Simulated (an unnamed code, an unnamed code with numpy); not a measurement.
# LuAlAs2 (invented, CuAu-ordered zincblende type): photoexcited carriers and the lattice, part 2 of 2

Aim: how do the phonons, stress and gap of LuAlAs2 (invented, CuAu-ordered zincblende type) respond when electrons are lifted over the gap? The cell was relaxed beforehand at this level; its volume lies 19.8 % under that of the starting entry.

unnamed code; DFT LDA, scalar-relativistic, plane waves, PAW.

So far, gap on the ground-state mesh (eV): step 2 (tighter thresholds) 0.670. The relaxed cell has a = 4.112, c = 6.145 Å (conventional setting).

**3. Ground state, excited electrons 0 e/cell**

A self-consistent run at this geometry gives its density, potential and energy.

Contents of input.yaml:

```yaml
crystal:
  lattice:
    - [4.1115649383, 0.0, 0.0]
    - [0.0, 4.1115649383, 0.0]
    - [0.0, 0.0, 6.1446608388]
  atoms:
    - { symbol: Al, position: [0.0, 0.0, 0.0] }
    - { symbol: Lu, position: [0.5, 0.5, 0.5] }
    - { symbol: As, position: [0.0, 0.5, 0.222229014] }
    - { symbol: As, position: [0.5, 0.0, 0.777770986] }
kpoints:
  mp_grid: { grid: [8, 8, 6] }
hamiltonian:
  xc: lda
scf:
  occupations: { method: fermi_dirac, width: 0.05 }
  n_extra_bands: 10
output:
  forces: true
  stress: true
  eigenvalues: true
  populations: true
```

Started as:

```sh
> dft run input.yaml --threads 4 --pin off --max-ram 8192MiB --backend cpu --events-out ev --progress --plain --runs-dir out
```

Numbers of over 12 decimals in the logs are rounded to 6 here.

The program printed:

```text
Lu: projections on atomic orbitals take those of the free atom [Kr 4d10] 4f14 5s2 5p6 5d1 6s2, of charge +0.00 (hamiltonian.pseudopotentials.projection_atoms); the dataset's partial waves leave at most 5.1e-5 of an orbital's norm unspanned inside its sphere
[...]
Crystal: 4 atoms, lattice volume = 103.875 Å³
Basis set: ecut = 420 eV, 2053 PW (Γ)
Bands: 39, of which v1, the nominal top of the filled ones, is band 29 counted from 1 (28 counted from 0)
Symmetry: 8 space group operations
[...]
k-points: 60 of 384 (time reversal used)
[...]
SCF iter   1: F=—  HF=-24555.459417 eV  |F-HF|=—  |Δ(HF+E_count)|=         —  Δρ=4.06e-3  dr2=8.85e-3  ethr=1.77e-3  ⟨swp⟩=6.9  Hψ=11048  notcnv=0  defer=19
[...]
SCF iter   8: F=-24555.455902 eV  HF=-24555.455902 eV  |F-HF|=4.87e-9  |Δ(HF+E_count)|=   7.28e-8  Δρ=3.67e-6  dr2=2.39e-8  ethr=1.72e-10  ⟨swp⟩=11.9  Hψ=14801  notcnv=0
SCF 1 converged in 8 iterations: F = -24555.455902 eV  dr2 = 2.39e-8
[...]
SCF converged after 8 iterations
Free energy (F): -24555.455902 eV
[...]
Internal energy: -24555.455889 eV  (E = F + TS)
E sigma→0 (E₀):  -24555.455895 eV
Entropy (-TS):   -0.000013 eV (-0.003 meV/atom)
Fermi energy:    8.067092 eV
[...]
--- Forces (eV/Å), atoms counted from 1 ---
  atom   1  Al    -0.00000000     0.00000000     0.00000000
  atom   2  Lu    -0.00000000     0.00000000     0.00000000
  atom   3  As    -0.00000000     0.00000000     0.00002193
  atom   4  As     0.00000000     0.00000000    -0.00002193
  max |Σ_I F_I| component: 4.16e-17 eV/Å
--- Stress (GPa, compression-positive) ---
        0.000001       0.000000      -0.000000
        0.000000       0.000001       0.000000
       -0.000000       0.000000       0.000123
  P = ⅓ Tr σ = 0.0000 GPa (0.000 kbar)
--- Band table (eV; the first three rows and the last of 60) ---
  k-point 0: bands = [... 25 lower, 6.2697, 6.7857, 7.1121, 7.1121, 8.5612, 8.8401, 10.7553, 11.6366, ... 6 higher]
  k-point 1: bands = [... 25 lower, 6.1616, 6.4317, 7.2785, 7.2785, 8.7468, 9.1306, 11.0109, 11.6436, ... 6 higher]
  k-point 2: bands = [... 25 lower, 6.0072, 6.0072, 7.5603, 7.5603, 9.3074, 9.6777, 11.0445, 11.5754, ... 6 higher]
  k-point 59: bands = [... 25 lower, 5.6924, 5.9577, 5.9802, 5.9802, 9.6174, 9.6174, 10.4746, 12.0079, ... 6 higher]
--- Löwdin populations: 4 sites ---
  site symbol       q [e]
     0     Al      2.5873
     1     Lu     24.3375
     2     As     15.4805
     3     As     15.4805
  spilling = 0.001968 (of n_electrons = 58.000000)
```

Elapsed: 7.4 s, on 4 threads of Arm Neoverse V2, shared host; peak memory 0.5 GiB.

Reading the cycles: dr2 is the Hartree energy of the density residual (eV), the measure of convergence; HF is the Harris–Foulkes estimate of the energy, which meets the free energy F at convergence.

At this level the gap is 0.67 eV on the k-mesh of the self-consistent run, which can miss the band edges.

**4. Phonons, excited electrons 0 e/cell**

Small displacements give forces, and their differences give the force constants; the supercell sets the range that they can have.

input.yaml: that of step 3 with these lines changed.

```diff
@@ -18,5 +18,5 @@
 output:
-  forces: true
-  stress: true
   eigenvalues: true
-  populations: true
+phonons:
+  method: fd
+  supercell: [1, 1, 1]
```

The program printed:

```text
[...]
Crystal: 4 atoms, lattice volume = 103.875 Å³
Basis set: ecut = 420 eV, 2053 PW (Γ)
Bands: 39, of which v1, the nominal top of the filled ones, is band 29 counted from 1 (28 counted from 0)
Symmetry: 8 space group operations
k-points: 60 of 384 (time reversal used)
[...]
SCF iter   1: F=—  HF=-24555.459417 eV  |F-HF|=—  |Δ(HF+E_count)|=         —  Δρ=4.06e-3  dr2=8.85e-3  ethr=1.77e-3  ⟨swp⟩=6.9  Hψ=11048  notcnv=0  defer=19
[...]
SCF iter  11: F=-24555.455902 eV  HF=-24555.455902 eV  |F-HF|=7.28e-12  |Δ(HF+E_count)|=  2.18e-11  Δρ=9.46e-8  dr2=1.31e-11  ethr=1.00e-12  ⟨swp⟩=11.9  Hψ=13779  notcnv=0
SCF 1 converged in 11 iterations: F = -24555.455902 eV  dr2 = 1.31e-11
[...]
Symmetry: 1 space group operations
k-points: 196 of 384 (time reversal used)
[...]
SCF iter   8: F=-24555.455878 eV  HF=-24555.455878 eV  |F-HF|=7.28e-12  |Δ(HF+E_count)|=  7.28e-12  Δρ=4.93e-8  dr2=4.43e-12  ethr=1.00e-12  ⟨swp⟩=7.0  Hψ=47673  notcnv=0
SCF 2 converged in 8 iterations: F = -24555.455878 eV  dr2 = 4.43e-12
[...]
SCF iter   9: F=-24555.455873 eV  HF=-24555.455873 eV  |F-HF|=1.46e-11  |Δ(HF+E_count)|=  3.64e-12  Δρ=4.52e-8  dr2=2.60e-12  ethr=1.00e-12  ⟨swp⟩=7.0  Hψ=49052  notcnv=0
SCF 3 converged in 9 iterations: F = -24555.455873 eV  dr2 = 2.60e-12
Symmetry: 2 space group operations
k-points: 130 of 384 (time reversal used)
[...]
SCF iter   8: F=-24555.455879 eV  HF=-24555.455879 eV  |F-HF|=7.28e-12  |Δ(HF+E_count)|=    0.00e0  Δρ=9.23e-8  dr2=5.37e-12  ethr=1.00e-12  ⟨swp⟩=7.2  Hψ=32002  notcnv=0
SCF 4 converged in 8 iterations: F = -24555.455879 eV  dr2 = 5.37e-12
[...]
SCF iter   9: F=-24555.455876 eV  HF=-24555.455876 eV  |F-HF|=0.00e0  |Δ(HF+E_count)|=    0.00e0  Δρ=4.25e-8  dr2=1.79e-12  ethr=1.00e-12  ⟨swp⟩=7.5  Hψ=28625  notcnv=0
SCF 5 converged in 9 iterations: F = -24555.455876 eV  dr2 = 1.79e-12
[...]
SCF iter   4: F=-24555.455876 eV  HF=-24555.455876 eV  |F-HF|=0.00e0  |Δ(HF+E_count)|=  2.91e-11  Δρ=6.13e-8  dr2=3.43e-12  ethr=1.00e-12  ⟨swp⟩=7.9  Hψ=29527  notcnv=0
SCF 6 converged in 4 iterations: F = -24555.455876 eV  dr2 = 3.43e-12
SCF converged after 11 iterations
Free energy (F): -24555.455902 eV
[...]
Internal energy: -24555.455889 eV  (E = F + TS)
E sigma→0 (E₀):  -24555.455895 eV
Entropy (-TS):   -0.000013 eV (-0.003 meV/atom)
Fermi energy:    8.067054 eV
[...]
--- Forces (eV/Å), atoms counted from 1 ---
  atom   1  Al    -0.00000000     0.00000000     0.00000000
  atom   2  Lu    -0.00000000     0.00000000     0.00000000
  atom   3  As    -0.00000000     0.00000000     0.00001781
  atom   4  As     0.00000000     0.00000000    -0.00001781
  max |Σ_I F_I| component: 2.78e-17 eV/Å
--- Band table (eV; the first three rows and the last of 60) ---
  k-point 0: bands = [... 25 lower, 6.2696, 6.7856, 7.1121, 7.1121, 8.5612, 8.8400, 10.7553, 11.6365, ... 6 higher]
  k-point 1: bands = [... 25 lower, 6.1616, 6.4316, 7.2785, 7.2785, 8.7468, 9.1306, 11.0109, 11.6436, ... 6 higher]
  k-point 2: bands = [... 25 lower, 6.0072, 6.0072, 7.5603, 7.5603, 9.3074, 9.6777, 11.0445, 11.5754, ... 6 higher]
  k-point 59: bands = [... 25 lower, 5.6924, 5.9577, 5.9802, 5.9802, 9.6174, 9.6174, 10.4745, 12.0079, ... 6 higher]
--- Phonons: 5 displaced members + reference (amplitude 0.0025 Å, Σ member SCF iterations 38) ---
  symmetry images taken by strict's conditions (phonons.symmetry_images: auto; settled by no image being taken that strict refuses)
  ASR residual: 3.881e-4 → 0.000e0 eV/Å²; symmetrization residual: 2.792e-4 eV/Å²
  largest component of a force at the reference: 1.8e-5 eV/Å
  ASR residual per site (eV/Å²): 3.25e-4 6.17e-5 3.88e-4 3.88e-4
  Γ frequencies (cm⁻¹): 0.00 0.00 0.00 54.01 54.01 192.40 192.40 192.45 206.67 295.76 295.76 330.93
  density of states and harmonic sums: on the 15×15×10 q-mesh, interpolated from the force constants of a 1×1×1 supercell (no non-analytic term)
  largest difference from the sums on the solved wave vectors: F 5.13e-1 eV, S 7.72e-4 and C_V 2.58e-4 eV/K
  zero-point energy: 0.128451 eV/cell   skipped modes (ω ≤ 0): 3   left out of the sums: 1.11e-4 of the cell's modes: C_V's classical limit lies that fraction below 3 k_B per atom; for a crystal, a wire or a layer, F and S can be off by more, and a phonons.interpolated_qmesh denser along its periods is the remedy for the sampling
```

It took 77 s on 4 threads; peak memory 0.89 GiB.

Numbers from this step:

- point group: -42m

**5. Self-consistent run, excited carriers**

input.yaml, the sections that differ from step 4:

```yaml
scf:
  occupations: { method: fermi_dirac, width: 0.05, conduction_electrons: 0.04 }
  n_extra_bands: 10
output:
  forces: true
  stress: true
  eigenvalues: true
  populations: true
# crystal, kpoints, hamiltonian: as in step 4
# phonons: removed
```

The program printed:

```text
[...]
Crystal: 4 atoms, lattice volume = 103.875 Å³
Basis set: ecut = 420 eV, 2053 PW (Γ)
Bands: 40, of which v1, the nominal top of the filled ones, is band 29 counted from 1 (28 counted from 0)
Symmetry: 8 space group operations
[...]
k-points: 60 of 384 (time reversal used)
[...]
k-point 2: bands = [... 25 lower, 5.9975, 5.9975, 7.5476, 7.5476, 9.3087, 9.6729, 11.0403, 11.5752, ... 7 higher]
  k-point 59: bands = [... 25 lower, 5.6782, 5.9419, 5.9757, 5.9757, 9.6163, 9.6163, 10.4795, 12.0119, ... 7 higher]
--- Löwdin populations: 4 sites ---
  site symbol       q [e]
     0     Al      2.5960
     1     Lu     24.3492
     2     As     15.4704
     3     As     15.4704
  spilling = 0.001966 (of n_electrons = 58.000000)
[key lines of the parts left out:]
SCF converged after 12 iterations
Free energy (F): -24555.421599 eV
Fermi energy:    8.163523 (holes 7.625587, electrons 8.701459) eV
P = ⅓ Tr σ = -0.0114 GPa (-0.114 kbar)
```

Run time: 10 s. Hardware: 4 threads; peak memory 0.49 GiB.

**6. Phonons, excited electrons 0.04 e/cell**

input.yaml: that of step 5 with these lines changed.

```diff
@@ -18,5 +18,5 @@
 output:
-  forces: true
-  stress: true
   eigenvalues: true
-  populations: true
+phonons:
+  method: fd
+  supercell: [1, 1, 1]
```

The program printed:

```text
[...]
Crystal: 4 atoms, lattice volume = 103.875 Å³
Basis set: ecut = 420 eV, 2053 PW (Γ)
Bands: 40, of which v1, the nominal top of the filled ones, is band 29 counted from 1 (28 counted from 0)
Symmetry: 8 space group operations
k-points: 60 of 384 (time reversal used)
[...]
k-point 2: bands = [... 25 lower, 5.9975, 5.9975, 7.5476, 7.5476, 9.3087, 9.6729, 11.0403, 11.5752, ... 7 higher]
  k-point 59: bands = [... 25 lower, 5.6782, 5.9419, 5.9757, 5.9757, 9.6163, 9.6163, 10.4795, 12.0119, ... 7 higher]
[...]
ASR residual: 1.103e-3 → 0.000e0 eV/Å²; symmetrization residual: 1.466e-4 eV/Å²
  largest component of a force at the reference: 7.1e-3 eV/Å
  ASR residual per site (eV/Å²): 1.37e-4 1.10e-3 1.57e-4 1.57e-4
[...]
[key lines of the parts left out:]
SCF converged after 15 iterations
Free energy (F): -24555.421599 eV
Fermi energy:    8.163512 (holes 7.625581, electrons 8.701442) eV
```

Elapsed: 79 s, on 4 threads; peak memory 0.89 GiB.

**7. Self-consistent run, excited carriers**

input.yaml, the sections that differ from step 6:

```yaml
scf:
  occupations: { method: fermi_dirac, width: 0.05, conduction_electrons: 0.16 }
  n_extra_bands: 10
output:
  forces: true
  stress: true
  eigenvalues: true
  populations: true
# crystal, kpoints, hamiltonian: as in step 6
# phonons: removed
```

The program printed:

```text
[...]
Crystal: 4 atoms, lattice volume = 103.875 Å³
Basis set: ecut = 420 eV, 2053 PW (Γ)
Bands: 40, of which v1, the nominal top of the filled ones, is band 29 counted from 1 (28 counted from 0)
Symmetry: 8 space group operations
[...]
k-points: 60 of 384 (time reversal used)
[...]
k-point 2: bands = [... 25 lower, 5.9692, 5.9692, 7.5084, 7.5084, 9.3114, 9.6573, 11.0271, 11.5734, ... 7 higher]
  k-point 59: bands = [... 25 lower, 5.6333, 5.8947, 5.9609, 5.9609, 9.6098, 9.6098, 10.4899, 12.0156, ... 7 higher]
--- Löwdin populations: 4 sites ---
  site symbol       q [e]
     0     Al      2.6219
     1     Lu     24.3770
     2     As     15.4427
     3     As     15.4427
  spilling = 0.001995 (of n_electrons = 58.000000)
[key lines of the parts left out:]
SCF converged after 12 iterations
Free energy (F): -24555.264598 eV
Fermi energy:    8.192208 (holes 7.448225, electrons 8.936192) eV
P = ⅓ Tr σ = -0.0377 GPa (-0.377 kbar)
```

The job ended after 9.9 s (4 threads; peak memory 0.49 GiB).

**8. Phonons, excited electrons 0.16 e/cell**

input.yaml: that of step 7 with these lines changed.

```diff
@@ -18,5 +18,5 @@
 output:
-  forces: true
-  stress: true
   eigenvalues: true
-  populations: true
+phonons:
+  method: fd
+  supercell: [1, 1, 1]
```

The program printed:

```text
[...]
Crystal: 4 atoms, lattice volume = 103.875 Å³
Basis set: ecut = 420 eV, 2053 PW (Γ)
Bands: 40, of which v1, the nominal top of the filled ones, is band 29 counted from 1 (28 counted from 0)
Symmetry: 8 space group operations
k-points: 60 of 384 (time reversal used)
[...]
k-point 2: bands = [... 25 lower, 5.9692, 5.9692, 7.5084, 7.5084, 9.3114, 9.6573, 11.0271, 11.5734, ... 7 higher]
  k-point 59: bands = [... 25 lower, 5.6333, 5.8947, 5.9609, 5.9609, 9.6098, 9.6098, 10.4899, 12.0156, ... 7 higher]
[...]
ASR residual: 3.553e-4 → 0.000e0 eV/Å²; symmetrization residual: 3.656e-4 eV/Å²
  largest component of a force at the reference: 5.9e-2 eV/Å
  ASR residual per site (eV/Å²): 1.33e-4 3.55e-4 1.40e-4 1.40e-4
[...]
[key lines of the parts left out:]
SCF converged after 15 iterations
Free energy (F): -24555.264598 eV
Fermi energy:    8.192198 (holes 7.448209, electrons 8.936186) eV
```

Run time: 82 s. Hardware: 4 threads; peak memory 0.89 GiB; 5.4 min of CPU time.

**9. Self-consistent run, excited carriers**

input.yaml, the sections that differ from step 8:

```yaml
scf:
  occupations: { method: fermi_dirac, width: 0.05, conduction_electrons: 0.4 }
  n_extra_bands: 10
output:
  forces: true
  stress: true
  eigenvalues: true
  populations: true
# crystal, kpoints, hamiltonian: as in step 8
# phonons: removed
```

The program printed:

```text
[...]
Crystal: 4 atoms, lattice volume = 103.875 Å³
Basis set: ecut = 420 eV, 2053 PW (Γ)
Bands: 40, of which v1, the nominal top of the filled ones, is band 29 counted from 1 (28 counted from 0)
Symmetry: 8 space group operations
[...]
k-points: 60 of 384 (time reversal used)
[...]
k-point 2: bands = [... 25 lower, 5.9142, 5.9142, 7.4312, 7.4312, 9.3163, 9.6284, 11.0024, 11.5697, ... 7 higher]
  k-point 59: bands = [... 25 lower, 5.5461, 5.8024, 5.9285, 5.9285, 9.5985, 9.5985, 10.5079, 12.0186, ... 7 higher]
--- Löwdin populations: 4 sites ---
  site symbol       q [e]
     0     Al      2.6676
     1     Lu     24.4274
     2     As     15.3905
     3     As     15.3905
  spilling = 0.002138 (of n_electrons = 58.000000)
[key lines of the parts left out:]
SCF converged after 12 iterations
Free energy (F): -24554.834348 eV
Fermi energy:    8.249478 (holes 7.247249, electrons 9.251707) eV
P = ⅓ Tr σ = 0.0163 GPa (0.163 kbar)
```

Elapsed: 9.9 s, on 4 threads; peak memory 0.49 GiB; 38 s of CPU time.

The largest force, 0.19 eV/Å, shows that the atoms would still move at this level, mesh and basis.

**10. Phonons, excited electrons 0.4 e/cell**

input.yaml: that of step 9 with these lines changed.

```diff
@@ -18,5 +18,5 @@
 output:
-  forces: true
-  stress: true
   eigenvalues: true
-  populations: true
+phonons:
+  method: fd
+  supercell: [1, 1, 1]
```

The program printed:

```text
[...]
Crystal: 4 atoms, lattice volume = 103.875 Å³
Basis set: ecut = 420 eV, 2053 PW (Γ)
Bands: 40, of which v1, the nominal top of the filled ones, is band 29 counted from 1 (28 counted from 0)
Symmetry: 8 space group operations
k-points: 60 of 384 (time reversal used)
[...]
k-point 2: bands = [... 25 lower, 5.9142, 5.9142, 7.4312, 7.4312, 9.3163, 9.6284, 11.0024, 11.5697, ... 7 higher]
  k-point 59: bands = [... 25 lower, 5.5461, 5.8024, 5.9285, 5.9285, 9.5985, 9.5985, 10.5079, 12.0186, ... 7 higher]
[...]
ASR residual: 8.815e-4 → 0.000e0 eV/Å²; symmetrization residual: 3.478e-4 eV/Å²
  largest component of a force at the reference: 1.9e-1 eV/Å
  ASR residual per site (eV/Å²): 2.80e-4 8.82e-4 1.36e-4 1.36e-4
[...]
[key lines of the parts left out:]
SCF converged after 15 iterations
Free energy (F): -24554.834348 eV
Fermi energy:    8.249454 (holes 7.247209, electrons 9.251698) eV
```

Elapsed: 92 s, on 4 threads; peak memory 0.89 GiB; 6.1 min of CPU time.

**11. The series**

This step: DFT LDA, scalar-relativistic, plane waves, PAW (unnamed code with numpy post-processing).

At the cell of the ground state; adiabatic phonons, no LO-TO term. Series, by row:

| x electrons a cell held in the conduction bands (e/cell) | carriers (cm^-3) | pressure change (GPa) | gap between the band sets (eV) | Fermi level - valence top (eV) | largest force component (eV/Å) | highest Γ mode (cm⁻¹) | lowest optical Γ mode (cm⁻¹) | lowest mode off Γ (cm⁻¹) |
| --- | --- | --- | --- | --- | --- | --- | --- | --- |
| 0 | 0 | 0 | 0.6697 | - | 0 | 330.9 | 54 | - |
| 0.04 | 3.85e20 | -0.011 | 0.6893 | - | 0.0071 | 322.8 | 51.8 | - |
| 0.16 | 1.54e21 | -0.038 | 0.744 | - | 0.0586 | 308.4 | 43.2 | - |
| 0.4 | 3.85e21 | 0.016 | 0.8467 | - | 0.1887 | 294.8 | 25.7 | - |

Frequency against x electrons a cell held in the conduction bands:

| x electrons a cell held in the conduction bands (e/cell) | highest Γ mode (cm⁻¹) | lowest optical Γ mode (cm⁻¹) |
| --- | --- | --- |
| 0.000 | 331 | 54 |
| 0.040 | 323 | 51.8 |
| 0.160 | 308 | 43.2 |
| 0.400 | 295 | 25.7 |

**12. Results**

```
x electrons a cell held in the conduction bands (e/cell), first and last : 0 and 0.4
carriers (cm^-3), first and last                                         : 0 and 3.85e21
pressure change (GPa), first and last                                    : 0 and 0.016
gap between the band sets (eV), first and last                           : 0.6697 and 0.8467
largest force component (eV/Å), first and last                           : 0 and 0.1887
highest Γ mode (cm⁻¹), first and last                                    : 330.9 and 294.8
lowest optical Γ mode (cm⁻¹), first and last                             : 54 and 25.7
```

**Reading.** With 0.4 excited electrons a cell the highest zone-centre frequency falls by 10.9 %. The highest zone-centre frequency goes from 331 to 295 cm⁻¹ at the last point. Frequencies are ranked by size, not followed by pattern, so where modes cross a single mode can soften far more than these figures show. In the members of the series only the zone centre was solved for the phonons. The ions stay at their ground-state places. The gap column is the Kohn–Sham value and leaves out the change in screened exchange among the carriers. Electrons and holes keep separate Fermi levels, as after a light pulse and before recombination. Spin–orbit coupling is left out, which can shift and split bands of the heavier elements. The structure was built on a prototype and is not known to exist; its stability against other structures was not tested.

[Launcher and loader lines and one remark on files are left out of these logs.]

[Logs are printed without paths, hosts, clocks, repeated set-up lines and the standing remarks that a program may print on its own settings, such as how far it seeks lower states.]

[Hosts, paths, dates, database ids (printed as entryN), source tags and the programs' standing remarks are cut or masked in the printed files.]
